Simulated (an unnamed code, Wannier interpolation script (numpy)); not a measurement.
**2H NiSSe monolayer: spin Hall conductivity from Wannier functions**

How well does 2H NiSSe monolayer turn a charge current into a spin current?

Main program and level: unnamed code; PBE, plane waves, spinors with spin–orbit coupling; Wannier interpolation.

**1. The starting structure**

The cell holds 3 atoms: 1 Ni, 1 S and 1 Se. Cell: a = 3.013 Å, b = 3.013 Å, c = 16.060 Å, α = 90.0°, β = 90.0°, γ = 120.0°. own sheet built from covalent radii, 13 A of vacuum; start for a relaxation. Vacuum lies along c.

 

**2. Coarse relaxation**

The built sheet is only a guess, so atoms and in-plane cell are relaxed first, cheaply: no spin–orbit coupling and a coarse mesh. The height of the cell is held.

Input file input.yaml:

```yaml
crystal:
  lattice:
    - [3.01301, 0.0, 0.0]
    - [-1.506505, 2.609343, 0.0]
    - [0.0, 0.0, 16.06]
  atoms:
    - { symbol: Ni, position: [0.0, 0.0, 0.50462408] }
    - { symbol: S, position: [0.33333333, 0.66666667, 0.59290992] }
    - { symbol: Se, position: [0.33333333, 0.66666667, 0.402466] }
kpoints:
  mp_grid: { grid: [7, 7, 1] }
scf:
  occupations: { method: fermi_dirac, width: 0.05 }
  max_iter: 100
hamiltonian:
  xc: pbe
relax:
  adjacent_minimum: "off"
  f_tol: 0.05
  max_steps: 40
  cell: { fix: [c, alpha, beta] }
```

Run with:

```sh
> dft run input.yaml --threads 4 --pin off --max-ram 10240MiB --backend cpu --events-out ev --progress --plain --runs-dir out
```

Numbers of over 12 decimals in the logs are rounded to 6 here.

Output:

```text
Engine: dft, x86_64-unknown-linux-gnu
Pseudopotentials: kind: paw
Pseudopotential: Ni, paw, valence charge 18, recommended cutoff 420 eV (normal), Ni.paw
Pseudopotential: S, paw, valence charge 6, recommended cutoff 420 eV (normal), S.paw
Pseudopotential: Se, paw, valence charge 16, recommended cutoff 420 eV (normal), Se.paw
Functional definition: PBE
  parameter kappa = 0.804
[...]
F+E_penalty+E_count = -12211.02970235 eV   max|allowed force component| = 2.330e-3 eV/Å   (the final SCF, on the basis selected at the relaxed cell)
  cell:  # Å, volume = 172.9065 Å³
    - [3.525880, 1.8980019705760948e-17, 0]
    - [-1.762940, 3.053502, 0]
    - [0, 0, 16.06]
  atoms:
    - { symbol: Ni, position: [-3.630537565343098e-17, -2.4671622953265837e-17, 0.505810] }
    - { symbol: S, position: [0.333333, 0.666667, 0.570623] }
    - { symbol: Se, position: [0.333333, 0.666667, 0.423567] }
[key lines of the parts left out:]
SCF converged after 9 iterations
Free energy (F): -12211.029702 eV
Fermi energy:    0.451039 eV
P = ⅓ Tr σ = 0.0020 GPa (0.020 kbar)
```

It took 12 s on 4 threads of Intel Xeon Platinum 8488C (Sapphire Rapids), shared host; peak memory 0.52 GiB; 38 s of CPU time.

Step by step:

```csv
step,energy less that of the first step (eV),largest force component (eV/Å),pressure (GPa),volume (Å³)
1,0.0000,0.7340,3.56,126.26
2,-0.2000,0.3972,0.75,137.32
3,-0.3396,0.3162,-0.18,150.32
4,-0.3755,0.0744,-0.31,161.16
5,-0.3780,0.0523,-0.15,158.91
6,-0.3778,0.0692,0.13,158.43
7,-0.3782,0.0130,-0.03,158.63
8*,-0.3996,0.0122,0.25,158.63
9,-0.4064,0.0132,0.16,162.58
10,-0.4141,0.0203,0.08,168.67
11,-0.3456,1.0347,0.53,183.24
12,-0.4152,0.0552,-0.02,170.10
13,-0.4162,0.0569,0.09,173.22
14,-0.4165,0.0029,0.01,172.91
15*,-0.4173,0.0023,0.00,172.91
```

Relaxation steps marked * repeat the geometry before them on a plane-wave basis chosen anew for their cell, so energy and pressure can jump there. Relaxation steps 6, 11 were tried and not accepted.

Forces are held to the 6 operations that the run works with; a distortion that breaks them can't arise in this run.

```csv
cell as run,before,after,change
a (Å),3.013,3.526,+17.0 %
b (Å),3.013,3.526,+17.0 %
```

The atoms that moved most (Å, along periodic axes as changes of fractional coordinates times the final cell, across vacuum about the mean position):

```csv
atom,dx,dy,dz,length
S2,0.000,0.000,-0.358,0.358
Se3,0.000,0.000,0.339,0.339
Ni1,0.000,0.000,0.019,0.019
```

Final coordinates:

```xyz
3
Lattice="3.5259 0.0000 0.0000 -1.7629 3.0535 0.0000 0.0000 0.0000 16.0600" Properties=species:S:1:pos:R:3
Ni    0.0000    0.0000    8.1233
S     0.0000    2.0357    9.1642
Se    0.0000    2.0357    6.8025
```

**3. Relaxation**

A finer mesh and a tighter force limit carry the relaxation on; a new start also renews the basis for the changed cell.

Input file input.yaml:

```yaml
crystal:
  lattice:
    - [3.5258803415, 0.0, 0.0]
    - [-1.7629401708, 3.0535019464, 0.0]
    - [0.0, 0.0, 16.06]
  atoms:
    - { symbol: Ni, position: [0.0, 0.0, 0.5058104441] }
    - { symbol: S, position: [0.3333333333, 0.6666666667, 0.5706225498] }
    - { symbol: Se, position: [0.3333333333, 0.6666666667, 0.4235670061] }
kpoints:
  mp_grid: { grid: [8, 8, 1] }
scf:
  occupations: { method: fermi_dirac, width: 0.05 }
  max_iter: 100
hamiltonian:
  xc: pbe
relax:
  adjacent_minimum: "off"
  f_tol: 0.01
  max_steps: 60
  cell: { fix: [c, alpha, beta] }
```

Output:

```text
[...]
Crystal: 3 atoms, lattice volume = 172.906 Å³
Basis set: ecut = 420 eV, 3311 PW (Γ), exchange–correlation on 48×48×216 points (8 copies of the dense FFT grid, shifted against one another)
Bands: 24, of which v1, the nominal top of the filled ones, is band 20 counted from 1 (19 counted from 0)
Symmetry: 6 space group operations
[...]
k-points: 10 of 64 (time reversal used)
[...]
P = ⅓ Tr σ = -0.0002 GPa (-0.002 kbar)
--- Relaxed structure (6 steps of the walk, 6 accepted, 1 SCFs on fresh bases) ---
[...]
cell:  # Å, volume = 170.0121 Å³
    - [3.496244, 2.862481419754781e-11, 0]
    - [-1.748122, 3.027836, 0]
    - [0, 0, 16.06]
  atoms:
    - { symbol: Ni, position: [0, -3.700743415524895e-17, 0.506088] }
    - { symbol: S, position: [0.333333, 0.666667, 0.571778] }
    - { symbol: Se, position: [0.333333, 0.666667, 0.422133] }
[key lines of the parts left out:]
SCF converged after 7 iterations
Free energy (F): -12211.027349 eV
Fermi energy:    0.443149 eV
```

Wall time 5.8 s (4 threads); peak memory 0.52 GiB.

The steps of the relaxation:

```csv
step,energy less that of the first step (eV),largest force component (eV/Å),pressure (GPa),volume (Å³)
1,0.0000,0.0435,0.00,172.91
2,-0.0002,0.0373,0.00,172.67
3,-0.0012,0.0322,0.05,170.22
4,-0.0013,0.0205,-0.03,170.16
5,-0.0013,0.0115,0.00,170.05
6,-0.0013,0.0001,0.00,170.01
7*,-0.0012,0.0001,0.00,170.01
```

Relaxation steps marked * repeat the geometry before them on a plane-wave basis chosen anew for their cell, so energy and pressure can jump there.

Forces are held to the 6 operations that the run works with; a distortion that breaks them can't arise in this run.

```csv
cell as run,before,after,change
a (Å),3.526,3.496,-0.8 %
b (Å),3.526,3.496,-0.8 %
```

The atoms that moved most (Å, along periodic axes as changes of fractional coordinates times the final cell, across vacuum about the mean position):

```csv
atom,dx,dy,dz,length
Se3,0.000,0.000,-0.023,0.023
S2,0.000,0.000,0.019,0.019
```

Final coordinates:

```xyz
3
Lattice="3.4962 0.0000 0.0000 -1.7481 3.0278 0.0000 0.0000 0.0000 16.0600" Properties=species:S:1:pos:R:3
Ni    0.0000    0.0000    8.1278
S     0.0000    2.0186    9.1828
Se    0.0000    2.0186    6.7795
```

The relaxations use PAW potentials, the runs below norm-conserving ones.

**4. SCF on spinors**

Without spin–orbit coupling the spin Hall conductivity of a non-magnetic crystal vanishes, so the run uses two-component states. It also sets the energy scale for the windows of the Wannier step. A path through the zone is solved too, as a test for the model.

Input file input.yaml:

```yaml
crystal:
  lattice:
    - [3.4962443147, 0.0, 0.0]
    - [-1.7481221574, 3.0278363943, 0.0]
    - [0.0, 0.0, 16.06]
  atoms:
    - { symbol: Ni, position: [0.0, 0.0, 0.5060881349] }
    - { symbol: S, position: [0.3333333333, 0.6666666667, 0.5717784187] }
    - { symbol: Se, position: [0.3333333333, 0.6666666667, 0.4221334464] }
kpoints:
  mp_grid: { grid: [7, 7, 1] }
  band_path:
    path:
      - [0.0, 0.0, 0.0]
      - [0.5, 0.0, 0.0]
      - [0.3333333333, 0.3333333333, 0.0]
      - [0.0, 0.0, 0.0]
    npoints: 15
scf:
  occupations: { method: fermi_dirac, width: 0.05 }
  n_extra_bands: 8
  max_iter: 120
hamiltonian:
  xc: pbe
  pseudopotentials: { kind: nc_fr }
magnetization:
  noncollinear: true
  spin_orbit: true
basis:
  ecutwfc: 1070.0
output:
  write_bands: true
  eigenvalues: true
checkpoint:
  write: ck
```

Output:

```text
Warning: basis.ecutwfc = 1070 eV is below the records' recommended 1333.357926 eV, and the density's cutoff is lower with it unless basis.ecutrho_ratio is high enough to keep the records' density cutoff: compare with a run at a higher cutoff
[...]
non-collinear run that drives no moment, with spin-orbit: no starting moment large enough to seed its density (crystal.atoms[].spin), no starting occupations that ask for one, no magnetisation constraint and no magnetic field, so the semilocal B_xc is pinned to zero
Crystal: 3 atoms, lattice volume = 170.012 Å³
Basis set: ecut = 1070 eV, 13609 PW (Γ)
Bands: 48, of which v1, the nominal top of the filled ones, is band 40 counted from 1 (39 counted from 0)
Symmetry: 6 space group operations + 6 with time reversal
[...]
k-points: 8 of 49 (time reversal used)
Projection manifold: j_resolved (fully-relativistic pseudo-atomic orbitals)
[...]
SCF iter   1: F=—  HF=-8165.818259 eV  |F-HF|=—  |Δ(HF+E_count)|=         —  Δρ=7.87e-2  dr2=1.45e1  dr2_m=0.00e0 (ungated)  ethr=3.10e-3  |M|=0.00e0 ∫|m|=0.00e0 μB  |m|>n=0.0e0 m-floor=0.0e0 τ_xc=0.0e0  β_m=1.00  ⟨swp⟩=13.8  Hψ=2381  notcnv=0
[...]
spin=Noncollinear: LDOS preconditioning applied to the charge; magnetization (m_x, m_y, m_z) channels mix plain (no charge-response kernel on spin).
SCF iter   2: F=—  HF=-8169.926477 eV  |F-HF|=—  |Δ(HF+E_count)|=    4.11e0  Δρ=2.00e-1  dr2=8.08e1  dr2_m=0.00e0 (ungated)  ethr=3.10e-3  |M|=0.00e0 ∫|m|=0.00e0 μB  |m|>n=0.0e0 m-floor=0.0e0 τ_xc=0.0e0  β_m=0.53  ⟨swp⟩=6.4  Hψ=1113  notcnv=0  defer=10  recentre
[...]
SCF iter  10: F=-8163.935724 eV  HF=-8163.935724 eV  |F-HF|=5.34e-9  |Δ(HF+E_count)|=   1.40e-8  Δρ=1.90e-6  dr2=6.63e-9  dr2_m=0.00e0 (ungated)  ethr=2.50e-10  |M|=0.00e0 ∫|m|=0.00e0 μB  |m|>n=0.0e0 m-floor=0.0e0 τ_xc=0.0e0  ⟨swp⟩=10.1  Hψ=1260  notcnv=0
SCF 1 converged in 10 iterations: F = -8163.935724 eV  dr2 = 6.63e-9
NSCF: frozen V_eff on 46 k-points
SCF converged after 10 iterations
Magnetization: |M| = 0.0000 μB,  M = (+0.0000, +0.0000, +0.0000) μB
Absolute magnetization: 0.0000 μB (∫|m|)
  site 0: m = (+0.0000, +0.0000, +0.0000) μB, |m| = 0.0000 μB  (R = 0.94 Å)
  site 1: m = (+0.0000, +0.0000, +0.0000) μB, |m| = 0.0000 μB  (R = 0.94 Å)
  site 2: m = (+0.0000, +0.0000, +0.0000) μB, |m| = 0.0000 μB  (R = 0.99 Å)
Free energy (F): -8163.935724 eV
[...]
Internal energy: -8163.917003 eV  (E = F + TS)
E sigma→0 (E₀):  -8163.926364 eV
Entropy (-TS):   -0.018721 eV (-6.240 meV/atom)
Fermi energy:    0.528203 eV
[...]
--- Band table (eV; the first three rows and the last of 8) ---
  k-point 0: bands = [... 36 lower, 0.8890, 0.8890, 0.9073, 0.9073, 1.0550, 1.0550, 1.2837, 1.2837, ... 4 higher]
  k-point 1: bands = [... 36 lower, 0.1097, 0.1851, 0.4715, 0.5033, 0.6633, 0.7076, 1.2147, 1.2185, ... 4 higher]
  k-point 2: bands = [... 36 lower, -0.6547, -0.6265, -0.2720, -0.2696, 1.1322, 1.1700, 1.3003, 1.3126, ... 4 higher]
  k-point 7: bands = [... 36 lower, -1.5812, -1.4804, -0.6967, -0.5367, 0.5038, 0.5156, 2.0022, 2.0204, ... 4 higher]
```

Run time: 39 s. Hardware: 4 threads; peak memory 2.4 GiB; 2.5 min of CPU time.

In the SCF lines HF is the Harris–Foulkes energy and dr2 the Hartree energy of the density residual, in eV; the loop may stop once dr2 is under the threshold and the program's other checks hold. Hψ counts applications of the Hamiltonian.

Numbers from this step:

* Fermi energy: 0.5282 eV

The run, held to time reversal, converged; its Fermi energy lies at 0.53 eV on this program's zero.

The cutoff lies under the one recommended for these potentials, to save time; total energies need not be converged at it.

**5. Topological invariants**

The run restarts from the converged density, follows the filled states over planes of the zone, and reads parities where the symmetry of the state allows it.

input.yaml, the sections that differ from step 4:

```yaml
kpoints:
  mp_grid: { grid: [7, 7, 1] }
checkpoint:
  read: ck
output:
  topological_invariants: true
# crystal, scf, hamiltonian, magnetization, basis: as in step 4
```

Output:

```text
[...]
Crystal: 3 atoms, lattice volume = 170.012 Å³
Basis set: ecut = 1070 eV, 13609 PW (Γ)
Bands: 48, of which v1, the nominal top of the filled ones, is band 40 counted from 1 (39 counted from 0)
Symmetry: 6 space group operations + 6 with time reversal
[...]
k-points: 8 of 49 (time reversal used)
[...]
smallest direct gap kept (no minimum is searched for): 0.0930 eV, known to 3.2e-3 eV, at k = (0.1071, 0.8929, 0.0000) in reciprocal vectors
  plane       ν
  k3 = 0      –   in a cell that reaches it, or an image of one, bands 40 and 41 are not found separated: smallest gap kept 0.0930 eV, known to 3.2e-3 eV, at k = (0.1071, 0.8929, 0.0000) in reciprocal vectors
[key lines of the parts left out:]
Converged-ψ floor refinement (derivative, response, wavefunction or occupation consumer): ⟨swp⟩=7.1  Hψ=2765  notcnv=0
SCF converged after 3 iterations
Magnetization: |M| = 0.0000 μB,  M = (+0.0000, +0.0000, +0.0000) μB
Free energy (F): -8163.935724 eV
Fermi energy:    0.528265 eV
```

Wall time 34 s (4 threads); peak memory 2.2 GiB.

Planes of the zone:

```csv
normal,place,result
b3,centre,bands touch or are unresolved
```

The lowest 40 bands and the next ones touch, or come too close for this mesh to tell, so no index of the whole zone is read.

**6. The Wannier set**

Hall sums need up to millions of k-points, far too many to solve directly. Wannier functions carry the Hamiltonian from a coarse mesh to any point. States in the frozen window are kept exactly on the mesh, and the wide outer window gives the s and p orbitals states to project on.

Trial orbitals: Ni 4s, Ni 3d, S 3s, S 3p, Se 4s and Se 4p (28 spinor functions). The windows are counted from the Fermi energy of the run before: outer to 10.3 eV above it, frozen to 2.8 eV.

Changes to input.yaml since step 5:

```diff
@@ -25,3 +25,14 @@
   read: ck
+  post_process_only: true
 output:
-  topological_invariants: true
+  wannier:
+    kmesh: [5, 5, 1]
+    projections:
+      - { species: Ni, l: s, shell: 4 }
+      - { species: Ni, l: d, shell: 3 }
+      - { species: S, l: s, shell: 3 }
+      - { species: S, l: p, shell: 3 }
+      - { species: Se, l: s, shell: 4 }
+      - { species: Se, l: p, shell: 4 }
+    seedname: w
+    disentanglement: { window: [-15.72, 10.87], frozen_window: [-15.72, 3.37] }
```

Output:

```text
[...]
Crystal: 3 atoms, lattice volume = 170.012 Å³
Basis set: ecut = 1070 eV, 13609 PW (Γ)
Bands: 48, of which v1, the nominal top of the filled ones, is band 40 counted from 1 (39 counted from 0)
Symmetry: 6 space group operations + 6 with time reversal
[...]
k-points: 8 of 49 (time reversal used)
Projection manifold: j_resolved (fully-relativistic pseudo-atomic orbitals)
[...]
SCF 1: post-processed at a frozen density
[...]
WARN: eigensolver did not converge (k=0): 2 band(s) unlocked after 20 sweeps at ethr=4.38e-12 eV (storage-precision floor; scheduled 1.00e-12 eV) (lowest unlocked band 46, counted from 0; max residual 1.10e-5 eV among the unlocked bands, 1.10e-5 eV over every band; other slots of this pass that fall short are told together in one closing line; warning suppressed until the next SCF loop or pass starts)
WARN: eigensolver did not converge in 6 slots of this pass, the one above among them; of largest residual over every band (k=4): 4 band(s) unlocked (lowest unlocked band 44, counted from 0; max residual 3.30e-3 eV among the unlocked bands, 3.30e-3 eV over every band); of lowest unlocked band (k=1): band 44
the Wannier pass solved 7 of the 25 points of its mesh, and has the states at the others by symmetry: states obtained by the crystal's operations at points that were solved too leave a residual of 6.67e-13 eV (read by the count's bands and the next), within 6.67e-6 eV
[...]
post-processed at a frozen density (a non-self-consistent diagonalisation pass)
Frozen density: held to its close (this run's Kohn–Sham map moves it by 1.027 times the closing residual that it is held to, a close tighter than 2.5e-8 e/Å³ being held as that figure; up to 4 times is held)
Magnetization: |M| = 0.0000 μB,  M = (+0.0000, +0.0000, +0.0000) μB
Absolute magnetization: 0.0000 μB (∫|m|)
  site 0: m = (+0.0000, +0.0000, +0.0000) μB, |m| = 0.0000 μB  (R = 0.94 Å)
  site 1: m = (+0.0000, +0.0000, +0.0000) μB, |m| = 0.0000 μB  (R = 0.94 Å)
  site 2: m = (+0.0000, +0.0000, +0.0000) μB, |m| = 0.0000 μB  (R = 0.99 Å)
Free energy (F): -8163.935724 eV
[...]
Internal energy: -8163.917003 eV  (E = F + TS)
E sigma→0 (E₀):  -8163.926364 eV
Entropy (-TS):   -0.018721 eV (-6.240 meV/atom)
Fermi energy:    0.528203 eV
[...]
--- Band table (eV; the first three rows and the last of 8) ---
  k-point 0: bands = [... 36 lower, 0.8890, 0.8890, 0.9073, 0.9073, 1.0550, 1.0550, 1.2837, 1.2837, ... 4 higher]
  k-point 1: bands = [... 36 lower, 0.1097, 0.1851, 0.4715, 0.5033, 0.6633, 0.7076, 1.2147, 1.2185, ... 4 higher]
  k-point 2: bands = [... 36 lower, -0.6547, -0.6265, -0.2720, -0.2696, 1.1322, 1.1700, 1.3003, 1.3126, ... 4 higher]
  k-point 7: bands = [... 36 lower, -1.5812, -1.4804, -0.6967, -0.5367, 0.5038, 0.5156, 2.0022, 2.0204, ... 4 higher]
```

Wall time 32 s (4 threads); peak memory 2 GiB; 2.1 min of CPU time.

The run warns that some states missed the solver's threshold; the test on the path below shows whether that reached the model.

The run wrote the overlaps, projections and energies for the next step.

[end of part 1 of 2]

[Logs and program files are shortened in this print: banners, set-up blocks, solver, clock and traceback lines can be left out without a mark of their own.]

[Logs are printed without paths, hosts, clocks, repeated set-up lines and the standing remarks that a program may print on its own settings, such as how far it seeks lower states.]

[Hosts, paths, dates, database ids (printed as entryN), source tags and the programs' standing remarks are cut or masked in the printed files.]

[Where a cell is said to come from a database of computed structures, the database is the Materials Project.]

[Lattice constants of own cells that a recipe calls measured were typed without a cited source.]
